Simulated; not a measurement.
# What CsPbCl3 (model cell, started as cubic perovskite with Pb in the octahedra) distorts into

Aim: this structure of CsPbCl3 (model cell, started as cubic perovskite with Pb in the octahedra) is to be tested for unstable modes, and one is followed downhill.

Program: an electronic-structure code. Level of theory: DFT PBEsol, scalar-relativistic, plane waves, PAW. Results are calculated unless marked as measured.

## Step 1: The structure

Symmetry: Pm-3m, No. 221, cubic system. Conventional cell: a = 5.626 Å, b = 5.626 Å, c = 5.626 Å, α = 90.00°, β = 90.00°, γ = 90.00°. Cs has 12 Cl at 3.98 Å nearest. Nearest to Pb lie 6 Cl at 2.81 Å. Cl has 2 Pb at 2.81 Å and 4 Cs at 3.98 Å nearest. Farther neighbours and most contacts between anions are not listed.

## Step 2: The dispersion

The cell comes from relaxations at this level that are not shown. The mesh has a single point along some directions, so zone-edge points there are not solved. Linear response on a 1×1×1 q mesh gives force constants as far as a supercell of that size would.

input.yaml reads:

```yaml
crystal:
  lattice:
    - [5.6255042697, 0.0, 0.0]
    - [0.0, 5.6255042697, 0.0]
    - [0.0, 0.0, 5.6255042697]
  atoms:
    - { symbol: Cs, position: [0.0, 0.0, 0.0] }
    - { symbol: Pb, position: [0.5, 0.5, 0.5] }
    - { symbol: Cl, position: [0.5, 0.5, 0.0] }
    - { symbol: Cl, position: [0.5, 0.0, 0.5] }
    - { symbol: Cl, position: [0.0, 0.5, 0.5] }
kpoints:
  mp_grid: { grid: [4, 4, 4] }
hamiltonian:
  xc: pbesol
scf:
  occupations: { method: fixed }
output:
  eigenvalues: true
phonons:
  method: dfpt
  dielectric: true
  rigid_motions: translations
  qmesh: [1, 1, 1]
  temperatures: { t_max: 1000, t_step: 50 }
  qpath:
    path:
      - [[0.0, 0.0, 0.0], [0.0, 0.5, 0.0], [0.5, 0.5, 0.0], [0.0, 0.0, 0.0], [0.5, 0.5, 0.5], [0.0, 0.5, 0.0]]
      - [[0.5, 0.5, 0.5], [0.5, 0.5, 0.0]]
    npoints: 10
```

Started as:

```console
$ dft run input.yaml --threads 8 --pin off --max-ram 14336MiB --backend cpu --events-out ev --progress --plain --runs-dir out
```

Numbers of over 12 decimals in the logs are rounded to 6 here.

The program printed:

```text
Engine: dft, x86_64-unknown-linux-gnu
Pseudopotentials: kind: paw
Pseudopotential: Cs, paw, valence charge 9, recommended cutoff 420 eV (normal), Cs.paw
Pseudopotential: Pb, paw, valence charge 14, recommended cutoff 420 eV (normal), Pb.paw
Pseudopotential: Cl, paw, valence charge 7, recommended cutoff 420 eV (normal), Cl.paw
Functional definition: PBEsol
  exchange = pbesol_x
  correlation = pbesol_c
Crystal: 5 atoms, lattice volume = 178.026 Å³
Basis set: ecut = 420 eV, 3431 PW (Γ), exchange–correlation on 80×80×80 points (8 copies of the dense FFT grid, shifted against one another)
Bands: 27, of which v1, the nominal top of the filled ones, is band 22 counted from 1 (21 counted from 0)
Symmetry: 48 space group operations
k-points: 30 of 64 (irreducible under 2 space group operations, time reversal used)
Non-local potential: Cs, projectors of the file, l = 0: 3, l = 1: 2, l = 2: 2, l = 3: 2
Non-local potential: Pb, projectors of the file, l = 0: 2, l = 1: 2, l = 2: 2, l = 3: 2
Non-local potential: Cl, projectors of the file, l = 0: 2, l = 1: 2, l = 2: 2
PAW form: soft (Blöchl's): semilocal exchange-correlation on the pseudo side does not see the compensation charge
PAW frozen core: Cs, regenerated for the run's functional, and the local potential with it (the file was generated under x = pbe(κ = 0.804, μ = 0.219515), c = pbe(β = 0.066725))
PAW frozen core: Pb, regenerated for the run's functional, and the local potential with it (the file was generated under x = pbe(κ = 0.804, μ = 0.219515), c = pbe(β = 0.066725))
PAW frozen core: Cl, regenerated for the run's functional, and the local potential with it (the file was generated under x = pbe(κ = 0.804, μ = 0.219515), c = pbe(β = 0.066725))
PAW one-centre angular grid: Cs, 194 points (default); XC on 64 Gauss nodes
PAW one-centre angular grid: Pb, 590 points (default); XC on 64 Gauss nodes
PAW one-centre angular grid: Cl, 110 points (default); XC on 64 Gauss nodes
Initial density: superposition of atomic densities (neutral atoms: chi_scale 0, normalization atom), corrected by the library's trained network
Initial wavefunctions: pseudopotential atomic-orbital guess
Functional: x = pbesol(κ = 0.804, μ = 0.123457), c = pbesol(β = 0.046)
SCF iter   1: F=—  HF=-20530.609105 eV  |F-HF|=—  |Δ(HF+E_count)|=         —  Δρ=2.90e-3  dr2=2.37e-2  ethr=1.77e-3  ⟨swp⟩=5.0  Hψ=3380  notcnv=0  defer=76
preconditioner: auto → Resta (q_TF=auto, 2.161 Å⁻¹)  ε∞=2.9  [insulator: Δε(μ)=1.788 eV  Ē_g=13.082 eV  n_scr=26 (ndim 8)  ℏωp=18.0 eV  f_vac=0.063  ε∞_Penn≈2.9]
SCF iter   2: F=—  HF=-20530.601579 eV  |F-HF|=—  |Δ(HF+E_count)|=   7.53e-3  Δρ=9.57e-4  dr2=1.87e-3  ethr=5.38e-5  ⟨swp⟩=2.2  Hψ=1431  notcnv=0  defer=89
SCF iter   3: F=—  HF=-20530.601324 eV  |F-HF|=—  |Δ(HF+E_count)|=   2.55e-4  Δρ=3.23e-4  dr2=1.52e-4  ethr=4.25e-6  ⟨swp⟩=2.1  Hψ=1455  notcnv=0  defer=88
SCF iter   4: F=—  HF=-20530.601382 eV  |F-HF|=—  |Δ(HF+E_count)|=   5.78e-5  Δρ=7.53e-5  dr2=1.20e-5  ethr=3.46e-7  ⟨swp⟩=2.3  Hψ=1389  notcnv=0  defer=84
SCF iter   5: F=—  HF=-20530.601394 eV  |F-HF|=—  |Δ(HF+E_count)|=   1.20e-5  Δρ=1.54e-5  dr2=4.36e-7  ethr=2.72e-8  ⟨swp⟩=2.1  Hψ=1205  notcnv=0  defer=54
SCF iter   6: F=—  HF=-20530.601397 eV  |F-HF|=—  |Δ(HF+E_count)|=   2.51e-6  Δρ=1.82e-6  dr2=9.62e-9  ethr=9.90e-10  ⟨swp⟩=2.0  Hψ=1434  notcnv=0  defer=41
SCF iter   7: F=—  HF=-20530.601397 eV  |F-HF|=—  |Δ(HF+E_count)|=   1.06e-8  Δρ=5.21e-7  dr2=5.87e-10  ethr=2.19e-11  ⟨swp⟩=2.0  Hψ=1394  notcnv=0  defer=41
SCF iter   8: F=-20530.601397 eV  HF=-20530.601397 eV  |F-HF|=2.91e-11  |Δ(HF+E_count)|=  4.22e-10  Δρ=8.00e-8  dr2=1.65e-11  ethr=1.00e-12  ⟨swp⟩=14.9  Hψ=5939  notcnv=0
SCF 1 converged in 8 iterations: F = -20530.601397 eV  dr2 = 1.65e-11
  greatest PAW one-centre occupation: 0.983 electrons in one spin orbital (limit 2), on the Pb atom at site 1 (counted from 0), in its partial waves of l = 2
DFPT response loops at Γ: preconditioner auto → Resta (q_TF=auto, 2.161 Å⁻¹)  ε∞=5.7 (no band partly filled); β = 1.00, the filter's whole step (`scf.mixing.beta` (0.50) is not read by the response loops at its default; to damp them type it under 1.00, their step now; it binds the ground state too); Broyden in place of MSR1
── the response to a field inside a basis, on 10×10×10 k-points: an SCF that follows is theirs, and a resumed run solves both again ──
Bands: 23, of which v1, the nominal top of the filled ones, is band 22 counted from 1 (21 counted from 0)
k-points: 35 of 1000
Initial density: handed on by an earlier stage of this run
Initial wavefunctions: pseudopotential atomic-orbital guess (no wavefunctions were taken with the density)
Eigensolver: Dense (35 Hₖ)
SCF iter   1: F=—  HF=-20530.614330 eV  |F-HF|=—  |Δ(HF+E_count)|=         —  Δρ=3.96e-4  dr2=2.68e-4  ethr=1.00e-1
preconditioner: auto → Resta (q_TF=auto, 2.161 Å⁻¹)  ε∞=3.3  [insulator: Δε(μ)=2.140 eV  Ē_g=11.808 eV  n_scr=26 (ndim 8)  ℏωp=18.0 eV  f_vac=0.062  ε∞_Penn≈3.3]
SCF iter   2: F=—  HF=-20530.614269 eV  |F-HF|=—  |Δ(HF+E_count)|=   6.09e-5  Δρ=1.85e-4  dr2=4.43e-5  ethr=6.10e-7
SCF iter   3: F=—  HF=-20530.614261 eV  |F-HF|=—  |Δ(HF+E_count)|=   8.50e-6  Δρ=4.00e-5  dr2=3.37e-6  ethr=1.01e-7
SCF iter   4: F=—  HF=-20530.614260 eV  |F-HF|=—  |Δ(HF+E_count)|=   5.60e-7  Δρ=6.68e-6  dr2=1.68e-7  ethr=7.65e-9
SCF iter   5: F=-20530.614260 eV  HF=-20530.614260 eV  |F-HF|=2.84e-10  |Δ(HF+E_count)|=  5.93e-10  Δρ=1.76e-6  dr2=1.20e-8  ethr=3.83e-10
SCF 1 converged in 5 iterations: F = -20530.614260 eV  dr2 = 1.20e-8
DFPT response loops at Γ: preconditioner auto → Resta (q_TF=auto, 2.161 Å⁻¹)  ε∞=5.3 (no band partly filled); β = 1.00, the filter's whole step (`scf.mixing.beta` (0.50) is not read by the response loops at its default; to damp them type it under 1.00, their step now; it binds the ground state too); Broyden in place of MSR1
WARN: field response: inside a basis, on 10×10×10 points, no mesh in reach settles it: take ε∞, Z* and everything formed from them with what they may err, as stated (eps_inf_uncertainty, zstar_uncertainty_e), and compare with field_mesh: kpoints on a denser kpoints.mp_grid
WARN: field response: ε∞ stands inside a basis, on 10×10×10 points; the force constants stand on the 4×4×4 k-mesh, whose period is 9.40 times the interband length at k = (-0.5000, -0.5000, -0.5000), direct gap 1.844 eV, under 14: take them and everything formed from them as unconverged, and compare with a denser kpoints.mp_grid
SCF converged after 8 iterations
Free energy (F): -20530.601397 eV
Harris-Foulkes:  -20530.601397 eV  (|F-HF|=2.91e-11)
Internal energy: -20530.601397 eV  (E = F + TS)
E sigma→0 (E₀):  -20530.601397 eV
Fermi energy:    3.857943 eV
--- Per-component energies (eV) ---
  E_band       = -241.672394
  E_kinetic    = 911.131693
  E_local      = -2682.404085  (includes V_loc(G=0)·N_el)
  E_nonlocal   = 470.214982
  E_hartree    = 1012.946141
  E_xc         = -710.300819
  E_vxc        = -623.443914  (∫ρ·V_xc dr)
  E_paw        = -17161.107439  (= ΣΔE_a)
  E_vpaw       = -343.063742  (= ΣTr[D̂ρ^β])
  E_aug_tail   = 0.000328  (compensation charges beyond the density's cutoff)
  E_ewald      = -2371.523770
  E_core_change = 0.441573  (= ΣΔE_core)
  E_smearing   = -0.000000  (= −TS)
  E_closure    = -0.000000  (closes the sum)
  Σ components = -20530.601397   (vs F -20530.601397, Δ=0.00e0)
--- Band table (eV; the first three rows and the last of 30) ---
  k-point 0: bands = [... 18 lower, 1.3058, 1.4097, 1.4097, 1.4097, 7.1207, 8.1366, 8.1366, 9.0196, ... 1 higher]
  k-point 1: bands = [... 18 lower, 1.2551, 1.3554, 1.3554, 1.4918, 7.6229, 8.4225, 8.5427, 8.6538, ... 1 higher]
  k-point 2: bands = [... 18 lower, 1.2036, 1.3015, 1.3015, 2.2045, 6.7922, 8.4966, 9.0517, 9.1072, ... 1 higher]
  k-point 29: bands = [... 18 lower, 1.7335, 1.7335, 1.7335, 3.8579, 5.7015, 5.7015, 5.7015, 8.8870, ... 1 higher]
--- Phonons (Γ-DFPT): 4 representative perturbations + reference, on 30 of 64 k-points (Σ response iterations 12) ---
  k mesh reduced under 2 symmetry operations, with k and −k counted as one. Each operation leaves every solved perturbation unchanged. A smaller set is not considered because the run solves the response to a homogeneous field
  ASR residual: 1.487e-4 → 0.000e0 eV/Å²; symmetrization residual: 1.421e-5 eV/Å²
  ASR residual per site (eV/Å²): 2.28e-5 1.49e-4 8.39e-5 8.39e-5 8.39e-5
  Γ frequencies (cm⁻¹): -26.35 -26.35 -26.35 -11.44 -11.44 -11.44 0.00 0.00 0.00 45.13 45.13 45.13 129.24 129.24 129.24
  ε∞ (high-frequency dielectric tensor):
        4.025301    -0.000000     0.000000
       -0.000000     4.025301     0.000000
        0.000000     0.000000     4.025301
  softest optical mode at Γ: -26.35 cm⁻¹; the repairs (sum rule, projections) moved no ω² at Γ by more than (1.51 cm⁻¹)²
  Born effective charges Z* (e; rows j = field, columns β = displacement):
    site 0:
         1.32167    0.00000    0.00000
        -0.00000    1.32167    0.00000
         0.00000    0.00000    1.32167
    site 1:
         3.95051   -0.00000    0.00000
        -0.00000    3.95051    0.00000
         0.00000    0.00000    3.95051
    site 2:
        -0.72478   -0.00000    0.00000
         0.00000   -0.72478    0.00000
         0.00000    0.00000   -3.82263
    site 3:
        -0.72478    0.00000    0.00000
        -0.00000   -3.82263    0.00000
         0.00000    0.00000   -0.72478
    site 4:
        -3.82263    0.00000    0.00000
         0.00000   -0.72478    0.00000
        -0.00000    0.00000   -0.72478
  Z* charge neutrality: 2.409e-3 e pre-enforcement
  solved inside a basis spanned on kpoints, on 10×10×10 k-points, which do not settle them: ε∞ is read to err by 3.8e-2, Z* by 4.9e-2 e (field_mesh: kpoints solves on kpoints); Z* is corrected for what the basis lacks
  optical modes at Γ without the LO–TO term, one row a degenerate level:
      ω (cm⁻¹)  modes    IR ((D/Å)²/amu)
        -26.35      3             2.6578
        -11.44      3             0.0000
         45.13      3             0.5609
        129.24      3            33.4847
  optical modes at Γ + LO–TO along q̂ = [1.0000, 0.0000, 0.0000]:
      ω (cm⁻¹)  modes    IR ((D/Å)²/amu)
        -26.35      2             1.7719
        -11.44      3             0.0000
         10.36      1             0.0768
         45.13      2             0.3739
         47.62      1             0.0308
        129.24      2            22.3231
        228.22      1            12.1269
  optical modes at Γ + LO–TO along q̂ = [0.0000, 1.0000, 0.0000]:
      ω (cm⁻¹)  modes    IR ((D/Å)²/amu)
        -26.35      2             1.7719
        -11.44      3             0.0000
         10.36      1             0.0768
         45.13      2             0.3739
         47.62      1             0.0308
        129.24      2            22.3231
        228.22      1            12.1269
  optical modes at Γ + LO–TO along q̂ = [0.0000, 0.0000, 1.0000]:
      ω (cm⁻¹)  modes    IR ((D/Å)²/amu)
        -26.35      2             1.7719
        -11.44      3             0.0000
         10.36      1             0.0768
         45.13      2             0.3739
         47.62      1             0.0308
        129.24      2            22.3231
        228.22      1            12.1269
--- Phonons (arbitrary-q DFPT): 1 irreducible q on the 1×1×1 mesh ---
  q = [0.0000, 0.0000, 0.0000] (star 1, of the zone-centre solve; hermiticity 1.14e-5, symmetrization 6.01e-6): -26.35 -26.35 -26.35 -11.44 -11.44 -11.44 -0.00 -0.00 0.00 45.13 45.13 45.13 129.24 129.24 129.24
  sum rule: each row above includes the acoustic sum rule's correction from the zone centre's row sums; it moved no ω² by more than (0.80 cm⁻¹)²
  mesh force constants: q→R imaginary residual 0.00e0; ASR residual 1.487e-4 → 0.000e0 eV/Å²; symmetrization residual 2.665e-15 eV/Å²
  interpolated dispersion: 63 rows × 15 modes
  density of states and harmonic sums: on the 11×11×11 q-mesh, interpolated from the force constants of a 1×1×1 supercell (with the dipole–dipole term)
  largest difference from the sums on the solved wave vectors: F 7.53e-1 eV, S 9.70e-4 and C_V 2.16e-4 eV/K
  zero-point energy: 0.041191 eV/cell   skipped modes (ω ≤ 0): 364, of them read as no rigid motion or as one in doubt: 361 (6.488e0 modes/cell left out, lowest -89.70 cm⁻¹)   left out of the sums: 4.33e-1 of the cell's modes: C_V's classical limit lies that fraction below 3 k_B per atom; for a crystal, a wire or a layer, F and S can be off by more, and a phonons.interpolated_qmesh denser along its periods is the remedy for the sampling
```

It took 2 min on 8 threads of AMD EPYC 7R43, shared host; peak memory 1.2 GiB.

Numbers from this step:

* gap on the k-mesh: 1.844 eV
* volume per atom: 35.61 Å³
* sum-rule residual before enforcement: 1.49e-4 eV/Å²
* miss of the charge sum rule: 0.002409 e
* estimated error of the dielectric tensor: 0.03831
* estimated error of the Born charges: 0.04937 e
* point group: m-3m
* highest optical mode at the zone centre (no LO-TO term): 129.2 cm⁻¹
* lowest optical zone-centre mode: -26.35 cm⁻¹
* mean high-frequency dielectric constant: 4.025
* largest Born charge (third of the trace): 3.950 e
* top of the zone-centre spectrum with the field: 228.2 cm⁻¹
* lowest mode on the q mesh (acoustic modes at Γ apart): -26.35 cm⁻¹
* highest frequency at a solved wavevector (no LO-TO term at Γ): 129.2 cm⁻¹

Frequencies (cm⁻¹) solved at each irreducible wavevector; negative means imaginary. Frequencies by wavevector, by row:

| q in reciprocal lattice units | star | mode 1 | mode 2 | mode 3 | mode 4 | mode 13 | mode 14 | mode 15 |
| --- | --- | --- | --- | --- | --- | --- | --- | --- |
| 0 0 0 | 1 | -26.4 | -26.4 | -26.4 | -11.4 | 129.2 | 129.2 | 129.2 |

Symmetry leaves 1 wavevectors to solve. The lowest mode among them, the acoustic zeros apart, lies at Γ and is imaginary, 26.4i cm⁻¹, so the energy falls along it.

The log warns of the k mesh: “the force constants stand on the 4×4×4 k-mesh, whose period is 9.40 times the interband length at k = (-0.5000, -0.5000, -0.5000), direct gap 1.844 eV, under 14: take them and everything formed from them as unconverged”.

## Step 3: The mode frozen in, largest atomic shift 0 Å

The mode followed lies at Γ with frequency 26.3i cm⁻¹ and is 3-fold degenerate, the softest among the wavevectors solved. At small amplitude the distorted cell has space group no. 99 by a symmetry search on the positions. The undistorted cell that holds it gives the zero of energy on the same k mesh.

input.yaml, the sections that differ from step 2:

```yaml
scf:
  occupations: { method: gaussian, width: 0.02 }
output:
  forces: true
  stress: true
  eigenvalues: true
# crystal, kpoints, hamiltonian: as in step 2
# phonons: removed
```

The program printed:

```text
[...]
Crystal: 5 atoms, lattice volume = 178.026 Å³
Basis set: ecut = 420 eV, 3431 PW (Γ), exchange–correlation on 80×80×80 points (8 copies of the dense FFT grid, shifted against one another)
Bands: 27, of which v1, the nominal top of the filled ones, is band 22 counted from 1 (21 counted from 0)
Symmetry: 48 space group operations
[...]
k-points: 10 of 64
[...]
k-point 0: bands = [... 18 lower, 1.3058, 1.4097, 1.4097, 1.4097, 7.1208, 8.1367, 8.1367, 9.0196, ... 1 higher]
  k-point 1: bands = [... 18 lower, 1.2551, 1.3554, 1.3554, 1.4919, 7.6230, 8.4225, 8.5428, 8.6539, ... 1 higher]
  k-point 2: bands = [... 18 lower, 1.2036, 1.3015, 1.3015, 2.2046, 6.7922, 8.4967, 9.0518, 9.1072, ... 1 higher]
  k-point 9: bands = [... 18 lower, 1.7335, 1.7335, 1.7335, 3.8580, 5.7016, 5.7016, 5.7016, 8.8870, ... 1 higher]
[key lines of the parts left out:]
SCF converged after 6 iterations
Free energy (F): -20530.601397 eV
Fermi energy:    4.779666 eV
P = ⅓ Tr σ = -0.0037 GPa (-0.037 kbar)
```

Run time: 3.8 s. Hardware: 8 threads; peak memory 0.63 GiB; 8.2 s of CPU time.

This step gave:

| Quantity | Value |
| --- | --- |
| pressure | -0.003665 GPa |
| energy from the undistorted cell | 0 meV/atom |

At this level the gap is 1.84 eV on the k-mesh of the self-consistent run, which can miss the band edges.

## Step 4: The mode frozen in, largest atomic shift 0.22 Å

The atoms are moved along the unstable eigenvector, the largest shift by 0.22 Å, with the cell fixed.

input.yaml, the sections that differ from step 3:

```yaml
crystal:
  lattice:
    - [5.6255042697, 0.0, 0.0]
    - [0.0, 5.6255042697, 0.0]
    - [0.0, 0.0, 5.6255042697]
  atoms:
    - { symbol: Cs, position: [0.0, -0.0303392, 0.0] }
    - { symbol: Pb, position: [0.5, 0.5052158253, 0.5] }
    - { symbol: Cl, position: [0.5, 0.5391076052, 0.0] }
    - { symbol: Cl, position: [0.5, 0.0050436354, 0.5] }
    - { symbol: Cl, position: [0.0, 0.5391076052, 0.5] }
# kpoints, hamiltonian, scf, output: as in step 3
```

The program printed:

```text
[...]
Crystal: 5 atoms, lattice volume = 178.026 Å³
Basis set: ecut = 420 eV, 3431 PW (Γ), exchange–correlation on 80×80×80 points (8 copies of the dense FFT grid, shifted against one another)
Bands: 27, of which v1, the nominal top of the filled ones, is band 22 counted from 1 (21 counted from 0)
Symmetry: 8 space group operations
[...]
k-points: 18 of 64 (time reversal used)
[...]
k-point 0: bands = [... 18 lower, 1.2846, 1.3996, 1.4190, 1.4190, 7.1354, 8.2068, 8.2349, 8.9413, ... 1 higher]
  k-point 1: bands = [... 18 lower, 1.2794, 1.3377, 1.3730, 1.5346, 7.6043, 8.2332, 8.5834, 8.6894, ... 1 higher]
  k-point 2: bands = [... 18 lower, 1.3007, 1.3061, 1.3267, 2.1618, 6.7748, 8.4582, 8.9050, 8.9975, ... 1 higher]
  k-point 17: bands = [... 18 lower, 1.6844, 1.7285, 1.7285, 3.6963, 5.6929, 5.6929, 5.8341, 8.8797, ... 1 higher]
[key lines of the parts left out:]
SCF converged after 6 iterations
Free energy (F): -20530.607030 eV
Fermi energy:    4.694549 eV
P = ⅓ Tr σ = 0.0422 GPa (0.422 kbar)
```

Wall time 7.1 s (8 threads); peak memory 0.58 GiB.

Numbers from this step:

| Item | Value |
| --- | --- |
| pressure | 0.04220 GPa |
| gap on the k-mesh | 1.997 eV |
| energy from the undistorted cell | -1.127 meV/atom |

The energy, extrapolated to zero smearing, is -1.13 meV/atom against the undistorted cell.

The run ends at a pressure of 0.04 GPa, with forces up to 0.026 eV/Å.

## Step 5: Energy along the mode, all amplitudes (two of the runs are shown above)

An imaginary frequency means negative curvature, so the energy should fall and then rise again as anharmonic terms take over.

Numbers from this step:

* depth at the lowest point sampled: 1.127 meV/atom
* largest atomic shift at that point: 0.22 Å

Energy from the parent against largest atomic shift:

| largest atomic shift (Å) | energy from the parent (meV/atom) |
| --- | --- |
| 0.000 | 0 |
| 0.040 | -0.062 |
| 0.080 | -0.239 |
| 0.140 | -0.644 |
| 0.220 | -1.13 |
| 0.320 | -0.627 |
| 0.450 | 4.74 |

Displacement at unit largest shift by atom:

| atom | x (Å) | y (Å) | z (Å) | size |
| --- | --- | --- | --- | --- |
| Cs1 | 0.00 | -0.78 | 0.00 | 0.78 |
| Pb2 | 0.00 | 0.13 | 0.00 | 0.13 |
| Cl3 | 0.00 | 1.00 | 0.00 | 1.00 |
| Cl4 | 0.00 | 0.13 | 0.00 | 0.13 |
| Cl5 | 0.00 | 1.00 | 0.00 | 1.00 |

The lowest of the steps tried is at 0.22 Å, 1.13 meV/atom below the parent; the bottom of the well need not coincide with a step.

(Continued in part 2 of 3.)

[Logs are printed without paths, hosts, clocks, repeated set-up lines and the standing remarks that a program may print on its own settings, such as how far it seeks lower states.]

[Hosts, paths, dates, database ids (printed as entryN), source tags and the programs' standing remarks are cut or masked in the printed files.]
